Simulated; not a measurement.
## Simulated STM of W(100)-(3x1)-O, bridge site

Wanted: filled- and empty-state images of W(100)-(3x1)-O, bridge site.

Calculated with an electronic-structure code; plane-wave DFT, PBE, built-in PAW, in the first sound run; inputs show where later runs differ.

Report form: the programs' logs are mostly left out.

## 1. Starting point

The cell holds 16 atoms: 15 W and 1 O. Cell: a = 9.480 Å, b = 3.160 Å, c = 25.026 Å, α = 90.0°, β = 90.0°, γ = 90.0°. Vacuum lies along c.

## 2. Relaxing the slab

The structure is relaxed first, because levels and dipoles at a surface follow the positions of the outer atoms.

The input, input.yaml:

```yaml
crystal:
  lattice:
    - [9.48, 0.0, 0.0]
    - [0.0, 3.16, 0.0]
    - [0.0, 0.0, 25.0258534521]
  atoms:
    - { symbol: W, position: [0.0, 0.0, 0.3396487563] }
    - { symbol: W, position: [0.33333333, 0.0, 0.3396487563] }
    - { symbol: W, position: [0.66666667, 0.0, 0.3396487563] }
    - { symbol: W, position: [0.16666667, 0.5, 0.4027834663] }
    - { symbol: W, position: [0.5, 0.5, 0.4027834663] }
    - { symbol: W, position: [0.83333333, 0.5, 0.4027834663] }
    - { symbol: W, position: [0.0, 0.0, 0.4659181763] }
    - { symbol: W, position: [0.33333333, 0.0, 0.4659181763] }
    - { symbol: W, position: [0.66666667, 0.0, 0.4659181763] }
    - { symbol: W, position: [0.16666667, 0.5, 0.5290528863] }
    - { symbol: W, position: [0.5, 0.5, 0.5290528863] }
    - { symbol: W, position: [0.83333333, 0.5, 0.5290528863] }
    - { symbol: W, position: [0.0, 0.0, 0.5921875963] }
    - { symbol: W, position: [0.33333333, 0.0, 0.5921875963] }
    - { symbol: W, position: [0.66666667, 0.0, 0.5921875963] }
    - { symbol: O, position: [0.1666666667, 0.0, 0.6603512437] }
kpoints:
  mp_grid: { grid: [3, 9, 1] }
hamiltonian:
  xc: pbe
scf:
  occupations: { method: fermi_dirac, width: 0.1 }
  convergence: { dr2_threshold: 1.0e-08 }
efield:
  axis: 3
  dipole_correction: true
  ramp_position: 0.97
  ramp_width: 0.06
relax:
  f_tol: 0.015
  max_steps: 90
  constraints: [{ sites: [0, 1, 2, 3, 4, 5] }]
output:
  write_potential: true
  write_density: true
  volumetric_format: npy
```

The run is started by

```
$ dft run input.yaml --threads 4 --pin off --max-ram 6144MiB --backend cpu --events-out ev --progress --plain --runs-dir out
```

Wall time 3 min (4 threads of Arm Neoverse V2, shared host); peak memory 2.3 GiB; 12 min of CPU time.

Relaxation path:

```
step  energy less that of the first step (eV)  largest force component (eV/Å)
   1                                   0.0000                          4.8435
   2                                  -1.6203                          3.0547
   3                                  -1.8062                          2.5574
   4                                  -1.9500                          0.5945
   5                                  -2.0179                          0.0415
   6                                  -2.0180                          0.0083
```

Forces are held to the 4 operations that the run works with; a distortion that breaks them can't arise in this run.

The atoms that moved most (Å):

| atom | dx | dy | dz | length |
| --- | --- | --- | --- | --- |
| O16 | 0.000 | 0.000 | -0.396 | 0.396 |
| W13 | 0.147 | 0.000 | 0.009 | 0.147 |
| W14 | -0.147 | 0.000 | 0.009 | 0.147 |
| W15 | 0.000 | 0.000 | -0.099 | 0.099 |
| W12 | 0.001 | 0.000 | 0.078 | 0.078 |
| W11 | -0.001 | 0.000 | 0.078 | 0.078 |
| W10 | 0.000 | 0.000 | -0.027 | 0.027 |
| W8 | 0.021 | 0.000 | -0.004 | 0.021 |

Numbers from this step:

```yaml
energy_at_zero_smearing: -156326.1579 eV
work_function_upper_face: 4.558 eV
work_function_lower_face: 4.251 eV
dipole_along_the_normal: -0.05093 e·Å
step_between_the_vacuum_levels: 0.3076 eV
```

The relaxation took 6 steps and lowered the energy by 2.0 eV; the largest force on the free atoms ends at 0.0083 eV/Å.

The work function of the upper face is 4.56 eV.

## 3. Images and spectra

This step: plane-wave DFT, PBE, built-in PAW; Tersoff-Hamann images.

In the Tersoff-Hamann model the current follows the density of the states between the Fermi level and the bias, at the tip's place. That density is a faint tail, so the mesh is dense, empty bands are added and converged tightly, and narrow windows give the spectrum.

The input, input.yaml:

```yaml
crystal:
  lattice:
    - [9.48, 0.0, 0.0]
    - [0.0, 3.16, 0.0]
    - [0.0, 0.0, 25.0258534521]
  atoms:
    - { symbol: W, position: [1.7e-09, 0.0, 0.3396487563] }
    - { symbol: W, position: [0.3333333317, 0.0, 0.3396487563] }
    - { symbol: W, position: [0.6666666667, 0.0, 0.3396487563] }
    - { symbol: W, position: [0.1666666667, 0.5, 0.4027834663] }
    - { symbol: W, position: [0.5000000017, 0.5, 0.4027834663] }
    - { symbol: W, position: [0.8333333317, 0.5, 0.4027834663] }
    - { symbol: W, position: [-0.0022311766, 0.0, 0.4657677263] }
    - { symbol: W, position: [0.33556451, 0.0, 0.4657677263] }
    - { symbol: W, position: [0.6666666667, 0.0, 0.4662047885] }
    - { symbol: W, position: [0.1666666667, 0.5, 0.5279675639] }
    - { symbol: W, position: [0.4999426671, 0.5, 0.5321857664] }
    - { symbol: W, position: [0.8333906663, 0.5, 0.5321857664] }
    - { symbol: W, position: [0.0155234212, 0.0, 0.592543767] }
    - { symbol: W, position: [0.3178099121, 0.0, 0.592543767] }
    - { symbol: W, position: [0.6666666667, 0.0, 0.5882285788] }
    - { symbol: O, position: [0.1666666667, 0.0, 0.644535767] }
kpoints:
  mp_grid: { grid: [8, 20, 1] }
hamiltonian:
  xc: pbe
scf:
  occupations: { method: fermi_dirac, width: 0.05 }
  convergence: { dr2_threshold: 1.0e-09 }
  n_extra_bands: 31
efield:
  axis: 3
  dipole_correction: true
  ramp_position: 0.97
  ramp_width: 0.06
output:
  band_densities:
    - { e_range: [-0.3, 0] }
    - { e_range: [-1.0, 0] }
    - { e_range: [-2.0, 0] }
    - { e_range: [0, 0.3] }
    - { e_range: [0, 1.0] }
    - { e_range: [0, 2.0] }
    - { e_range: [-2.0, -1.8] }
    - { e_range: [-1.8, -1.6] }
    - { e_range: [-1.6, -1.4] }
    - { e_range: [-1.4, -1.2] }
    - { e_range: [-1.2, -1.0] }
    - { e_range: [-1.0, -0.8] }
    - { e_range: [-0.8, -0.6] }
    - { e_range: [-0.6, -0.4] }
    - { e_range: [-0.4, -0.2] }
    - { e_range: [-0.2, 0.0] }
    - { e_range: [0.0, 0.2] }
    - { e_range: [0.2, 0.4] }
    - { e_range: [0.4, 0.6] }
    - { e_range: [0.6, 0.8] }
    - { e_range: [0.8, 1.0] }
    - { e_range: [1.0, 1.2] }
    - { e_range: [1.2, 1.4] }
    - { e_range: [1.4, 1.6] }
    - { e_range: [1.6, 1.8] }
    - { e_range: [1.8, 2.0] }
  band_residual_tolerance: 0.0001
  dos: { projected: true, e_range: [-5, 4] }
  write_potential: true
  write_density: true
  volumetric_format: npy
```

Elapsed: 5.8 min, on 4 threads; peak memory 4.7 GiB; 23 min of CPU time.

Numbers from this step:

| Quantity | Value |
| --- | --- |
| energy at zero smearing | -156326.1664 eV |
| work function, upper face | 4.536 eV |
| dipole along the normal | -0.04722 e·Å |
| decay constant at -0.3 V | 1.182 Å⁻¹ |
| decay constant at -1 V | 1.193 Å⁻¹ |
| decay constant at -2 V | 1.217 Å⁻¹ |
| decay constant at +0.3 V | 1.130 Å⁻¹ |
| decay constant at +1 V | 1.099 Å⁻¹ |
| decay constant at +2 V | 1.055 Å⁻¹ |
| step between the vacuum levels | 0.2853 eV |

Tip height over the top atom over a1 and a2. Constant current at the density 4.713e-05 e/Å^3, sample bias +2 V.

Ten even steps from '_' (2.57 Å) to '@' (3.82 Å):
```
++--::....::--++**##%%%%@@@@@@@@@@@@%%####++
++--::....::--++**##%%%%@@@@@@@@@@@@%%####++
++--::....::--++**##%%%%@@@@@@@@@@@@%%####++
++--::....::--++**##%%%%@@@@@@@@@@@@%%####++
++--::......--++**##%%%%@@@@@@@@@@@@%%##**++
++--........--++**##%%%%@@@@@@@@@@@@%%##**++
++--..____..--++**##%%%%@@@@@@@@@@@@%%##**++
++--..____..--++**##%%%%@@@@@@@@@@%%%%##**++
++--..____..--==**##%%%%@@@@@@@@@@%%%%##**++
++--..____..--==**####%%@@@@@@@@@@%%%%##**++
++--..____..--==**####%%@@@@@@@@@@%%%%##**++
++--..____..--==**####%%@@@@@@@@@@%%%%##**++
++--..____..--==**####%%@@@@@@@@@@%%%%##**++
++--..____..--==**####%%@@@@@@@@@@%%%%##**++
++--..____..--==**##%%%%@@@@@@@@@@%%%%##**++
++--..____..--++**##%%%%@@@@@@@@@@%%%%##**++
++--..____..--++**##%%%%@@@@@@@@@@@@%%##**++
++--........--++**##%%%%@@@@@@@@@@@@%%##**++
++--::......--++**##%%%%@@@@@@@@@@@@%%##**++
++--::....::--++**##%%%%@@@@@@@@@@@@%%####++
++--::....::--++**##%%%%@@@@@@@@@@@@%%####++
++--::....::--++**##%%%%@@@@@@@@@@@@%%####++
++--::....::--++**##%%%%@@@@@@@@@@@@%%####++
++--::....::--++**##%%@@@@@@@@@@@@@@%%####++
```
Columns: a1 from 0 to 0.984; rows upwards: a2 from 0 to 0.958.

Tip height over the top atom over a1 and a2. Constant current at the density 2.939e-06 e/Å^3, sample bias -0.3 V.

Ten even steps from '_' (2.95 Å) to '@' (3.72 Å):
```
++--..____..--==**##%%@@@@@@@@@@@@@@%%##**++
++--..____..--==**##%%@@@@@@@@@@@@@@%%##**++
++--..____..--==**##%%@@@@@@@@@@@@@@%%##**++
++--..____..--==**##%%@@@@@@@@@@@@@@%%##**++
==--..____..--==**##%%@@@@@@@@@@@@@@%%##**++
==--..____..--==**##%%@@@@@@@@@@@@@@%%##**++
==--..____..::==**##%%@@@@@@@@@@@@@@%%##**++
==--..____..::==**##%%@@@@@@@@@@@@@@%%##**++
==--..____..::==**##%%@@@@@@@@@@@@@@%%##**++
==--..____..::==**##%%@@@@@@@@@@@@@@%%##**++
==::..____..::==**##%%@@@@@@@@@@@@@@%%##**++
==::..____..::==**##%%@@@@@@@@@@@@@@%%##**++
==::..____..::==**##%%@@@@@@@@@@@@@@%%##**++
==--..____..::==**##%%@@@@@@@@@@@@@@%%##**++
==--..____..::==**##%%@@@@@@@@@@@@@@%%##**++
==--..____..::==**##%%@@@@@@@@@@@@@@%%##**++
==--..____..::==**##%%@@@@@@@@@@@@@@%%##**++
==--..____..--==**##%%@@@@@@@@@@@@@@%%##**++
==--..____..--==**##%%@@@@@@@@@@@@@@%%##**++
++--..____..--==**##%%@@@@@@@@@@@@@@%%##**++
++--..____..--==**##%%@@@@@@@@@@@@@@%%##**++
++--..____..--==**##%%@@@@@@@@@@@@@@%%##**++
++--..____..--==**##%%@@@@@@@@@@@@@@%%##**++
++--..____..--==**##%%@@@@@@@@@@@@@@%%##**++
```
Columns: a1 from 0 to 0.984; rows upwards: a2 from 0 to 0.958.

Tip height over the top atom over a1 and a2. Constant current at the density 6.363e-06 e/Å^3, sample bias -1 V.

Ten even steps from '_' (2.82 Å) to '@' (3.70 Å):
```
**==::....::==**##%%%%@@@@@@@@@@@@@@@@%%##**
**==::....::==**##%%%%@@@@@@@@@@@@@@@@%%##**
**==::....::==++##%%%%@@@@@@@@@@@@@@@@%%##**
**==::....::==++##%%%%@@@@@@@@@@@@@@@@%%##**
**==::....::==++##%%%%@@@@@@@@@@@@@@@@%%##**
**==::..__::==++##%%%%@@@@@@@@@@@@@@@@%%##**
++==::____::==++##%%%%@@@@@@@@@@@@@@@@%%##**
++==::____..--++##%%%%@@@@@@@@@@@@@@@@%%##**
++==::____..--++##%%%%@@@@@@@@@@@@@@@@%%##**
++==..____..--++##%%%%@@@@@@@@@@@@@@@@%%##**
++==..____..--++##%%%%@@@@@@@@@@@@@@@@%%##**
++==..____..--++##%%%%@@@@@@@@@@@@@@@@%%##**
++==..____..--++##%%%%@@@@@@@@@@@@@@@@%%##**
++==..____..--++##%%%%@@@@@@@@@@@@@@@@%%##**
++==::____..--++##%%%%@@@@@@@@@@@@@@@@%%##**
++==::____..--++##%%%%@@@@@@@@@@@@@@@@%%##**
++==::____::==++##%%%%@@@@@@@@@@@@@@@@%%##**
**==::..__::==++##%%%%@@@@@@@@@@@@@@@@%%##**
**==::....::==++##%%%%@@@@@@@@@@@@@@@@%%##**
**==::....::==++##%%%%@@@@@@@@@@@@@@@@%%##**
**==::....::==++##%%%%@@@@@@@@@@@@@@@@%%##**
**==::....::==**##%%%%@@@@@@@@@@@@@@@@%%##**
**==::....::==**##%%%%@@@@@@@@@@@@@@@@%%##**
**==::....::==**##%%@@@@@@@@@@@@@@@@@@%%##**
```
Columns: a1 from 0 to 0.984; rows upwards: a2 from 0 to 0.958.

Tip height over the top atom over a1 and a2. Constant current at the density 7.556e-06 e/Å^3, sample bias -2 V.

Ten even steps from '0' (3.00 Å) to '9' (3.69 Å):
```
5322223567899999999876
5321123567899999999876
5321123567899999999875
5321123567899999999875
5321123567899999999875
5321113567899999999875
5310013567899999999875
5310013567899999999875
5310013567899999999875
5310013467899999998875
5310013467899999998875
5310013467899999998875
5310013467899999998875
5310013467899999998875
5310013567899999999875
5310013567899999999875
5310013567899999999875
5321113567899999999875
5321123567899999999875
5321123567899999999875
5321123567899999999875
5321123567899999999876
5322223567899999999876
5322223567899999999876
```
Columns: a1 from 0 to 0.984; rows upwards: a2 from 0 to 0.958.

Density over a1 and a2. Constant height 3.5 Å over the top atom, sample bias +2 V.

Values in units of 1e-5 e/Å³, 12 rows by 16 columns, each cell a mean:
```
2.5 1.5 1.0 1.0 1.6 2.8 4.3 5.7 7.5 8.8 9.5 9.2 8.1 6.4 4.9 3.5
2.5 1.5 1.0 1.0 1.5 2.8 4.2 5.6 7.4 8.6 9.3 9.0 7.9 6.3 4.8 3.4
2.5 1.5 1.0 1.0 1.5 2.7 4.1 5.5 7.2 8.4 9.1 8.8 7.7 6.2 4.7 3.3
2.4 1.4 0.9 0.9 1.5 2.6 4.0 5.3 7.0 8.1 8.8 8.5 7.5 6.0 4.6 3.3
2.4 1.4 0.9 0.9 1.4 2.6 3.9 5.2 6.8 8.0 8.6 8.3 7.3 5.9 4.5 3.2
2.3 1.4 0.9 0.9 1.4 2.6 3.9 5.2 6.7 7.9 8.5 8.2 7.2 5.8 4.4 3.2
2.3 1.4 0.9 0.9 1.4 2.6 3.9 5.2 6.7 7.9 8.6 8.3 7.3 5.8 4.4 3.2
2.4 1.4 0.9 0.9 1.5 2.6 4.0 5.3 6.9 8.0 8.7 8.4 7.4 5.9 4.5 3.2
2.4 1.5 0.9 1.0 1.5 2.7 4.1 5.4 7.1 8.3 9.0 8.6 7.6 6.1 4.6 3.3
2.5 1.5 1.0 1.0 1.5 2.7 4.2 5.6 7.3 8.5 9.2 8.9 7.8 6.3 4.8 3.4
2.5 1.5 1.0 1.0 1.6 2.8 4.3 5.7 7.4 8.7 9.4 9.1 8.0 6.4 4.9 3.4
2.5 1.5 1.0 1.0 1.6 2.8 4.3 5.8 7.5 8.8 9.5 9.2 8.1 6.5 4.9 3.5
```
Columns: a1 from 0 to 0.984; rows upwards: a2 from 0 to 0.958.

The local density of states 4 A over the top atom by energy, zero at the Fermi level; values in e/(Å³ eV):

```
energy (eV)  mean over the cell  over O (atom 16)  over W (atom 13)
      -1.90              1.5e-7            1.7e-7            1.2e-7
      -1.70              3.0e-7            2.1e-7            2.0e-7
      -1.50              4.1e-7            3.3e-7            3.1e-7
      -1.30              2.9e-7            2.3e-7            2.4e-7
      -1.10              3.7e-7            2.9e-7            3.4e-7
      -0.90              4.7e-7            1.7e-7            4.0e-7
      -0.70              2.1e-6            1.0e-7            1.3e-6
      -0.50              1.4e-6            3.8e-7            1.2e-6
      -0.30              2.8e-6            5.1e-7            1.8e-6
      -0.10              2.9e-6            9.5e-7            2.1e-6
       0.10              6.3e-6            6.7e-7            3.0e-6
       0.30              7.3e-6            1.2e-6            3.5e-6
       0.50              6.1e-6            6.5e-7            2.9e-6
       0.70              3.6e-6            6.2e-7            2.2e-6
       0.90              8.6e-6            1.1e-6            3.7e-6
       1.10              1.1e-5            1.1e-6            3.7e-6
       1.30              1.1e-5            2.2e-6            5.5e-6
       1.50              1.2e-5            3.1e-6            8.3e-6
       1.70              7.3e-6            2.6e-6            6.5e-6
       1.90              9.5e-6            4.4e-6            9.8e-6
```

States from 0 to 0.3 eV. The planar mean of the window's density by height over the top atom:

| height over the top atom (Å) | planar mean of the window's density (e/Å³) |
| --- | --- |
| 1.50 | 4.7e-4 |
| 1.75 | 2.7e-4 |
| 2.00 | 1.6e-4 |
| 2.25 | 9.3e-5 |
| 2.50 | 5.4e-5 |
| 2.75 | 3.1e-5 |
| 3.00 | 1.8e-5 |
| 3.25 | 1.0e-5 |
| 3.50 | 5.8e-6 |
| 3.75 | 3.3e-6 |
| 4.00 | 1.9e-6 |
| 4.25 | 1.1e-6 |
| 4.50 | 6.1e-7 |
| 4.75 | 3.4e-7 |
| 5.00 | 2.0e-7 |
| 5.25 | 1.1e-7 |
| 5.50 | 6.3e-8 |
| 5.75 | 3.6e-8 |
| 6.00 | 2.1e-8 |
| 6.25 | 1.2e-8 |
| 6.50 | 6.8e-9 |
| 6.75 | 4.0e-9 |
| 7.00 | 2.4e-9 |

Projected DOS per atom over height of the atomic layer and energy from the Fermi level. Layers: W3 W3 W3 W3 W3 O from below.

Values in states/eV, 22 rows by 6 columns, each cell a mean:
```
0.71 1.07 1.32 1.10 0.82 0.09
0.60 0.95 1.25 1.19 0.94 0.12
0.88 1.13 1.26 1.30 1.08 0.14
1.75 1.27 1.15 1.08 1.11 0.26
1.67 0.97 1.12 0.89 1.30 0.32
1.49 0.63 0.93 0.49 1.05 0.18
1.10 0.45 0.62 0.44 0.83 0.14
1.61 0.43 0.60 0.39 1.61 0.31
2.05 0.37 0.53 0.39 1.68 0.22
2.19 0.66 0.44 0.58 1.17 0.13
1.05 0.55 0.28 0.55 0.64 0.11
1.05 0.77 0.69 0.83 1.09 0.27
1.24 0.91 1.09 1.00 1.21 0.30
1.26 0.93 1.21 1.02 1.04 0.29
1.54 1.24 1.38 1.22 1.30 0.26
1.07 1.39 1.14 1.26 0.91 0.16
1.05 1.80 1.38 1.70 0.90 0.19
0.41 0.78 0.67 0.86 0.55 0.19
0.60 1.08 0.91 1.43 1.02 0.59
1.29 1.43 1.18 1.09 0.95 0.93
0.57 0.72 0.81 0.65 0.58 0.80
0.32 0.80 1.15 0.82 0.39 0.76
```
Columns: height of the atomic layer (Å) from 8.5 to 16.1 (not evenly spaced); rows upwards: energy from the Fermi level (eV) from -4.97 to 2.94.

Band density in the ca plane at fractional y = 0.000, with atoms of W and O within 0.2 Å of it.

Values in Å⁻³, 13 rows by 16 columns, each cell a mean:
```
0.042 0.066 0.010 0.009 0.016 0.010 0.009 0.039 0.029 0.003 0.000 0.000 0.000 0.000 0.000 0.000
0.025 0.020 0.004 0.004 0.007 0.005 0.005 0.019 0.016 0.003 0.000 0.000 0.000 0.000 0.000 0.000
0.023 0.016 0.003 0.004 0.005 0.003 0.005 0.023 0.016 0.003 0.000 0.000 0.000 0.000 0.000 0.000
0.037 0.056 0.008 0.007 0.012 0.004 0.027 0.071 0.026 0.003 0.000 0.000 0.000 0.000 0.000 0.000
0.034 0.059 0.008 0.009 0.016 0.006 0.030 0.068 0.025 0.003 0.000 0.000 0.000 0.000 0.000 0.000
0.030 0.029 0.005 0.004 0.006 0.002 0.012 0.042 0.020 0.003 0.000 0.000 0.000 0.000 0.000 0.000
0.021 0.013 0.003 0.004 0.006 0.004 0.004 0.016 0.014 0.003 0.000 0.000 0.000 0.000 0.000 0.000
0.037 0.050 0.007 0.005 0.011 0.007 0.007 0.031 0.024 0.003 0.000 0.000 0.000 0.000 0.000 0.000
0.040 0.065 0.011 0.014 0.020 0.011 0.013 0.043 0.024 0.002 0.000 0.000 0.000 0.000 0.000 0.000
0.042 0.052 0.007 0.007 0.012 0.005 0.020 0.054 0.008 0.002 0.000 0.000 0.000 0.000 0.000 0.000
0.025 0.016 0.003 0.004 0.005 0.004 0.004 0.007 0.018 0.011 0.000 0.000 0.000 0.000 0.000 0.000
0.034 0.032 0.005 0.005 0.008 0.004 0.012 0.033 0.007 0.004 0.000 0.000 0.000 0.000 0.000 0.000
0.043 0.065 0.010 0.013 0.018 0.008 0.019 0.052 0.016 0.002 0.000 0.000 0.000 0.000 0.000 0.000
```
Columns run along c (16.0 Å, from fractional 0.30 to 0.94 of the cell), rows up along a (9.5 Å). Atoms in or near the plane, at fractional coordinates: W at (0.34, 0.00), W at (0.34, 0.33), W at (0.34, 0.67), W at (0.47, 0.00), W at (0.47, 0.34), W at (0.47, 0.67), W at (0.59, 0.02), W at (0.59, 0.32), W at (0.59, 0.67), O at (0.64, 0.17).

[end of part 1 of 2]

[Logs are printed without paths, hosts, clocks, repeated set-up lines and the standing remarks that a program may print on its own settings, such as how far it seeks lower states.]

[Hosts, paths, dates, database ids (printed as entryN), source tags and the programs' standing remarks are cut or masked in the printed files.]
